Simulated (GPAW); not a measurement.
# Work function of CrGe2As4 monolayer at several levels, part 2 of 2

Aim: the work function of both faces of CrGe2As4 monolayer, and its spread over functionals and bases.

GPAW 26.7.0; GPAW, PAW setups; layer in a repeated cell with vacuum, relaxation of atoms and in-plane cell (the session's first sound run).

So far, upper work function (eV): step 3 (the slab's potential, PBE, GPAW) 4.84; step 4 (GPAW, PAW setups) 5.05; step 5 (LDA) 5.09; step 6 (revPBE) 4.74.

### Step 7. Self-consistent run: xc = "vdW-DF2"

Level of this step: GPAW, PAW setups; slab in vacuum (GPAW).

The same geometry under vdW-DF2, to see how far the functional moves the levels against the vacuum (the van der Waals functionals take revPBE setups).

run.py

```python
import json
import numpy as np
from ase import Atoms
from gpaw import GPAW, PW

slab = Atoms(
    ['As', 'Ge', 'As', 'Cr', 'As', 'Ge', 'As'],
    positions=[
        [-0.00000, 0.00000, 9.00000],
        [-0.00000, 2.10572, 10.20479],
        [0.00000, 2.10572, 12.67782],
        [-0.00000, -0.00000, 14.05153],
        [0.00000, 2.10572, 15.42523],
        [0.00000, 2.10572, 17.89826],
        [-0.00000, 0.00000, 19.10305]],
    cell=[[3.6472, -0.0, 0.0], [-1.8236, 3.15857, 0.0], [0.0, 0.0, 28.1031]],
    pbc=[True, True, False])

slab.calc = GPAW(mode=PW(400), xc='vdW-DF2', kpts={'size': (9, 9, 1), 'gamma': True},
                 occupations={'name': 'fermi-dirac', 'width': 0.05}, nbands='200%',
                 convergence={'density': 1e-05}, maxiter=200,
                 poissonsolver={'dipolelayer': 'xy'},
                 symmetry={'tolerance': 1e-3}, txt='slab.txt')
result = {}
energy = slab.get_potential_energy()
fermi = slab.calc.get_fermi_level()
v = slab.calc.get_electrostatic_potential().mean((0, 1)) - fermi
n = slab.calc.get_pseudo_density().mean((0, 1))
L = slab.cell[2, 2]
z = np.arange(len(v)) * L / len(v)
low, high = slab.positions[:, 2].min(), slab.positions[:, 2].max()
below, above = np.interp([low - 6.8, high + 6.8], z, v)
slopes = [np.interp(x, z, np.gradient(v, z)) for x in (low - 6.8, high + 6.8)]
eps = np.array([[slab.calc.get_eigenvalues(k, s) for k in range(len(slab.calc.get_ibz_k_points()))]
                for s in range(slab.calc.get_number_of_spins())]) - fermi
top, bottom = eps[eps < 0].max(), eps[eps > 0].min()
dipole = slab.get_dipole_moment()[2]
print(f'energy {energy:.4f} eV, Fermi level {fermi:.4f} eV, dipole {dipole:.5f} e A')
print(f'potential 6.8 A off the faces, from the Fermi level: lower {below:.4f} eV, upper {above:.4f} eV')
print(f'slope of the potential there: lower {slopes[0]:.5f}, upper {slopes[1]:.5f} eV/A')
print(f'nearest levels on the mesh: {top:.4f} and {bottom:.4f} eV')
print('magnetic moment', round(slab.get_magnetic_moment(), 3))
result.update(energy=energy, fermi=fermi, dipole=dipole, below=below, above=above, slopes=slopes, edges=[top, bottom],
              z=z.tolist(), v=v.tolist(), n=n.tolist(), positions=slab.positions.tolist(),
              forces=slab.get_forces(apply_constraint=False).tolist(), moments=slab.get_magnetic_moments().tolist())
json.dump(result, open('result.json', 'w'))
```

On the command line:

```sh
OMP_NUM_THREADS=1 OPENBLAS_NUM_THREADS=1 python run.py
```

The program printed:

```text
energy -461.7714 eV, Fermi level 0.0084 eV, dipole 0.00066 e A
potential 6.8 A off the faces, from the Fermi level: lower 5.1774 eV, upper 5.1945 eV
slope of the potential there: lower -0.00112, upper 0.00112 eV/A
nearest levels on the mesh: -0.0861 and 0.0606 eV
magnetic moment 0.0
```

It took 2.4 min on 1 thread of Intel Xeon Platinum 8375C at 2.90GHz (Ice Lake), shared host; peak memory 0.49 GiB.

This step gave:

- dipole along the normal: 6.65e-4 e·Å
- levels nearest the Fermi level on the mesh: -0.08608, 0.06060 eV from the Fermi level
- upper work function: 5.195 eV
- lower work function: 5.177 eV

The electrostatic potential energy of an electron (without an applied field's), less the Fermi level, planar mean oscillates, so the rows of the table below give means over windows of 1.87 Å about each position, cut where the curve ends. Its maxima inside the range that stand out by 2 % of the span (Å: eV): 9.6: -8.69, 11.4: 1.91, 13.4: -5.36, 14.7: -5.36, 16.7: 1.92, 18.5: -8.68. Its minima: 9.1: -14.1, 10.2: -13.7, 12.7: -13.0, 14.1: -10.9, 15.4: -13.0, 17.9: -13.7, 19.0: -14.1.

Table of electrostatic potential energy of an electron (without an applied field's), less the Fermi level, planar mean by z; means over each step:

z (Å), electrostatic potential energy of an electron (without an applied field's), less the Fermi level, planar mean (eV) and a bar from the least value:
```
     0.94        5.2 ##############################
     2.81        5.2 ##############################
     4.68        5.2 ##############################
     6.54        5.0 ##############################
     8.42       -4.2 ########
    10.29       -7.8 
    12.16       -4.8 #######
    14.03       -7.5 #
    15.90       -5.0 ######
    17.77       -7.5 #
    19.64       -4.6 #######
    21.50        5.0 ##############################
    23.38        5.2 ##############################
    25.25        5.2 ##############################
    27.11        5.2 ##############################
```

The upper face's work function is 5.195 eV, against 4.837 eV in the first plane-wave PBE run at this geometry.

### Step 8. Self-consistent run: xc = "RPBE"

The same geometry under RPBE, to see how far the functional moves the levels against the vacuum.

run.py, as its differences from that of step 7:

```diff
@@ -18,3 +18,3 @@
 
-slab.calc = GPAW(mode=PW(400), xc='vdW-DF2', kpts={'size': (9, 9, 1), 'gamma': True},
+slab.calc = GPAW(mode=PW(400), xc='RPBE', kpts={'size': (9, 9, 1), 'gamma': True},
                  occupations={'name': 'fermi-dirac', 'width': 0.05}, nbands='200%',
```

The program printed:

```text
energy -34.2401 eV, Fermi level 0.2713 eV, dipole 0.00067 e A
potential 6.8 A off the faces, from the Fermi level: lower 4.7242 eV, upper 4.7412 eV
slope of the potential there: lower -0.00018, upper 0.00018 eV/A
nearest levels on the mesh: -0.0771 and 0.0644 eV
magnetic moment 0.0
```

Elapsed: 51 s, on 1 thread; peak memory 0.26 GiB.

Numbers from this step:

* levels nearest the Fermi level on the mesh: -0.07706, 0.06440 eV from the Fermi level
* upper work function: 4.741 eV
* lower work function: 4.724 eV

The electrostatic potential energy of an electron (without an applied field's), less the Fermi level, planar mean oscillates, so the rows of the table below give means over windows of 1.87 Å about each position, cut where the curve ends. Its maxima inside the range that stand out by 2 % of the span (Å: eV): 9.6: -8.79, 11.4: 1.97, 13.4: -5.36, 14.7: -5.36, 16.7: 1.98, 18.5: -8.78. Its minima: 9.1: -14.2, 10.2: -13.7, 12.7: -13.1, 14.1: -10.9, 15.4: -13.1, 17.9: -13.7, 19.0: -14.2.

Electrostatic potential energy of an electron (without an applied field's), less the Fermi level, planar mean against z; means over each step:

z (Å), electrostatic potential energy of an electron (without an applied field's), less the Fermi level, planar mean (eV) and a bar from the least value:
```
     0.94        4.7 ##############################
     2.81        4.7 ##############################
     4.68        4.7 ##############################
     6.54        4.6 ##############################
     8.42       -4.4 ########
    10.29       -7.9 
    12.16       -4.8 #######
    14.03       -7.5 #
    15.90       -5.0 #######
    17.77       -7.5 #
    19.64       -4.8 #######
    21.50        4.6 ##############################
    23.38        4.7 ##############################
    25.25        4.7 ##############################
    27.11        4.7 ##############################
```

The upper face's work function is 4.741 eV, against 4.837 eV in the first plane-wave PBE run at this geometry.

### Step 9. Real-space grid: mode = "fd"

A real-space grid is a second complete basis, so it checks the plane-wave result.

run.py, as its differences from that of step 8:

```diff
@@ -3,3 +3,3 @@
 from ase import Atoms
-from gpaw import GPAW, PW
+from gpaw import GPAW
 
@@ -18,3 +18,3 @@
 
-slab.calc = GPAW(mode=PW(400), xc='RPBE', kpts={'size': (9, 9, 1), 'gamma': True},
+slab.calc = GPAW(mode='fd', h=0.18, xc='PBE', kpts={'size': (9, 9, 1), 'gamma': True},
                  occupations={'name': 'fermi-dirac', 'width': 0.05}, nbands='200%',
```

The program printed:

```text
energy -36.8527 eV, Fermi level -4.8300 eV, dipole -0.00110 e A
potential 6.8 A off the faces, from the Fermi level: lower 4.8215 eV, upper 4.8386 eV
slope of the potential there: lower -0.00000, upper 0.00000 eV/A
nearest levels on the mesh: -0.0752 and 0.0596 eV
magnetic moment 0.0
```

The job ended after 4.4 min (1 thread; peak memory 0.65 GiB).

This step gave:

```
dipole along the normal                    : -0.001098 e·Å
levels nearest the Fermi level on the mesh : -0.07522, 0.05959 eV from the Fermi level
upper work function                        : 4.839 eV
lower work function                        : 4.821 eV
```

The electrostatic potential energy of an electron (without an applied field's), less the Fermi level, planar mean oscillates, so the rows of the table below give means over windows of 1.8 Å about each position, cut where the curve ends. Its maxima inside the range that stand out by 2 % of the span (Å: eV): 9.6: -8.62, 11.4: 2.10, 13.4: -5.23, 14.7: -5.23, 16.7: 2.11, 18.5: -8.61. Its minima: 9.0: -14.1, 10.2: -13.7, 12.7: -13.0, 14.1: -10.8, 15.4: -13.0, 17.9: -13.6, 19.1: -14.0.

Table of electrostatic potential energy of an electron (without an applied field's), less the Fermi level, planar mean by z; means over each step:

z (Å), electrostatic potential energy of an electron (without an applied field's), less the Fermi level, planar mean (eV) and a bar from the least value:
```
     0.90        4.8 ##############################
     2.70        4.8 ##############################
     4.50        4.8 ##############################
     6.30        4.8 ##############################
     8.10       -1.2 ##################
     9.90      -10.5 
    11.70       -1.9 #################
    13.50       -8.8 ###
    15.30       -7.5 ######
    17.10       -3.2 ##############
    18.90       -9.8 #
    20.70        3.6 ############################
    22.50        4.8 ##############################
    24.30        4.8 ##############################
    26.10        4.8 ##############################
    27.90        4.8 ##############################
```

The upper face's work function is 4.839 eV, against 4.837 eV in the first plane-wave PBE run at this geometry.

### Step 10. Atomic orbitals: mode = "lcao"

Atom-centred orbitals end a few angstrom from the surface, which tests how much the density's tail matters.

run.py, as its differences from that of step 9:

```diff
@@ -18,4 +18,4 @@
 
-slab.calc = GPAW(mode='fd', h=0.18, xc='PBE', kpts={'size': (9, 9, 1), 'gamma': True},
-                 occupations={'name': 'fermi-dirac', 'width': 0.05}, nbands='200%',
+slab.calc = GPAW(mode='lcao', basis='dzp', h=0.18, xc='PBE', kpts={'size': (9, 9, 1), 'gamma': True},
+                 occupations={'name': 'fermi-dirac', 'width': 0.05}, nbands='120%',
                  convergence={'density': 1e-05}, maxiter=200,
```

The program printed:

```text
energy -35.5565 eV, Fermi level -4.6456 eV, dipole -0.00110 e A
potential 6.8 A off the faces, from the Fermi level: lower 4.6370 eV, upper 4.6541 eV
slope of the potential there: lower 0.00000, upper 0.00000 eV/A
nearest levels on the mesh: -0.0619 and 0.0633 eV
magnetic moment 0.0
```

Elapsed: 1.7 min, on 1 thread; peak memory 0.31 GiB.

Numbers from this step:

- dipole along the normal: -0.001099 e·Å
- levels nearest the Fermi level on the mesh: -0.06191, 0.06327 eV from the Fermi level
- upper work function: 4.654 eV
- lower work function: 4.637 eV

The upper face's work function is 4.654 eV, against 4.837 eV in the first plane-wave PBE run at this geometry.

### Step 11. All levels side by side

Times are for 1 thread of Intel Xeon Platinum 8375C at 2.90GHz (Ice Lake), shared host. The series side by side:

| no. | run | upper work function (eV) | lower work function (eV) | time | memory (GiB) |
| --- | --- | --- | --- | --- | --- |
| 1 | pw | 4.837 | 4.820 | 50 s | 0.26 |
| 2 | optPBE vdW | 5.052 | 5.035 | 63 s | 0.48 |
| 3 | LDA | 5.089 | 5.072 | 61 s | 0.26 |
| 4 | revPBE | 4.741 | 4.724 | 48 s | 0.26 |
| 5 | vdW DF2 | 5.195 | 5.177 | 2.4 min | 0.49 |
| 6 | RPBE | 4.741 | 4.724 | 51 s | 0.26 |
| 7 | fd | 4.839 | 4.821 | 4.4 min | 0.65 |
| 8 | lcao | 4.654 | 4.637 | 1.7 min | 0.31 |

### Step 12. Side by side

Results and costs are gathered.

This step: comparison of work functions, dipole and cost (GPAW 26.7.0).

Ladder, by row:

| step | code | work function, upper (eV) | work function, lower (eV) | dipole (e Å) | wall time (s) | peak memory (GiB) | threads |
| --- | --- | --- | --- | --- | --- | --- | --- |
| pw | GPAW | 4.837 | 4.82 | 6.70e-4 | 49.63 | 0.26 | 1 |
| optPBE-vdW | GPAW | 5.052 | 5.035 | 6.66e-4 | 63.17 | 0.48 | 1 |
| LDA | GPAW | 5.089 | 5.072 | 6.83e-4 | 60.87 | 0.26 | 1 |
| revPBE | GPAW | 4.741 | 4.724 | 6.66e-4 | 47.82 | 0.26 | 1 |
| vdW-DF2 | GPAW | 5.195 | 5.177 | 6.65e-4 | 145 | 0.49 | 1 |
| RPBE | GPAW | 4.741 | 4.724 | 6.65e-4 | 51.19 | 0.26 | 1 |
| fd | GPAW | 4.839 | 4.821 | -0.001098 | 266.3 | 0.65 | 1 |
| lcao | GPAW | 4.654 | 4.637 | -0.001099 | 100 | 0.31 | 1 |

### Step 13. A changed run

One more run, with changed settings.

This step: GPAW, PAW setups; slab in vacuum (GPAW 26.7.0).

run.py, as its differences from that of step 10:

```diff
@@ -3,3 +3,3 @@
 from ase import Atoms
-from gpaw import GPAW
+from gpaw import GPAW, PW
 
@@ -18,5 +18,5 @@
 
-slab.calc = GPAW(mode='lcao', basis='dzp', h=0.18, xc='PBE', kpts={'size': (9, 9, 1), 'gamma': True},
-                 occupations={'name': 'fermi-dirac', 'width': 0.05}, nbands='120%',
-                 convergence={'density': 1e-05}, maxiter=200,
+slab.calc = GPAW(mode=PW(400), xc='PBE', kpts={'size': (9, 9, 1), 'gamma': True},
+                 occupations={'name': 'fermi-dirac', 'width': 0.05}, nbands='200%',
+                 convergence={'density': 1e-05}, maxiter=75,
                  poissonsolver={'dipolelayer': 'xy'},
@@ -31,4 +31,4 @@
 low, high = slab.positions[:, 2].min(), slab.positions[:, 2].max()
-below, above = np.interp([low - 6.8, high + 6.8], z, v)
-slopes = [np.interp(x, z, np.gradient(v, z)) for x in (low - 6.8, high + 6.8)]
+below, above = np.interp([low - 1.0, high + 1.0], z, v)
+slopes = [np.interp(x, z, np.gradient(v, z)) for x in (low - 1.0, high + 1.0)]
 eps = np.array([[slab.calc.get_eigenvalues(k, s) for k in range(len(slab.calc.get_ibz_k_points()))]
@@ -38,3 +38,3 @@
 print(f'energy {energy:.4f} eV, Fermi level {fermi:.4f} eV, dipole {dipole:.5f} e A')
-print(f'potential 6.8 A off the faces, from the Fermi level: lower {below:.4f} eV, upper {above:.4f} eV')
+print(f'potential 1.0 A off the faces, from the Fermi level: lower {below:.4f} eV, upper {above:.4f} eV')
 print(f'slope of the potential there: lower {slopes[0]:.5f}, upper {slopes[1]:.5f} eV/A')
```

The program printed:

```text
energy -36.7822 eV, Fermi level 0.1666 eV, dipole 0.00067 e A
potential 1.0 A off the faces, from the Fermi level: lower 2.2730 eV, upper 2.2897 eV
slope of the potential there: lower -7.06020, upper 7.06105 eV/A
nearest levels on the mesh: -0.0758 and 0.0603 eV
magnetic moment 0.0
```

Run time: 52 s. Hardware: 1 thread; peak memory 0.26 GiB.

The run finished. A setting was moved off its sound value on purpose, so it serves as a test and not as the result.

The fault put into the input: the potential probed 1 A off the face (probe = 1.0).

### Step 14. What came out

```json
{"work function, upper and lower face": "4.837 and 4.820 eV", "dipole along the normal": "6.7e-4 e Å, near the numerical noise"}
```

**Reading.** With plane waves and PBE the work function is 4.84 eV on the upper face and 4.82 eV on the lower. Over the sound runs of the table the upper face's work function spans 4.654 (lcao) to 5.195 eV (vdW-DF2). Atomic orbitals miss the plane-wave value by -0.18 eV, since they describe the tail of the density in the vacuum poorly. The small printed dipole stands for a step of -11 meV from the lower to the upper face, and the probes find 17 meV; values this small are near the numerical noise of both. The runs had no spin polarisation, so a magnetic state, which thin layers of d-metal atoms can have, wasn't tested. The layer's cell and atoms come from the relaxation; spin-orbit coupling and temperature are left out.

[Logs are printed without paths, hosts, clocks, repeated set-up lines and the standing remarks that a program may print on its own settings, such as how far it seeks lower states.]

[Hosts, paths, dates, database ids (printed as entryN), source tags and the programs' standing remarks are cut or masked in the printed files.]
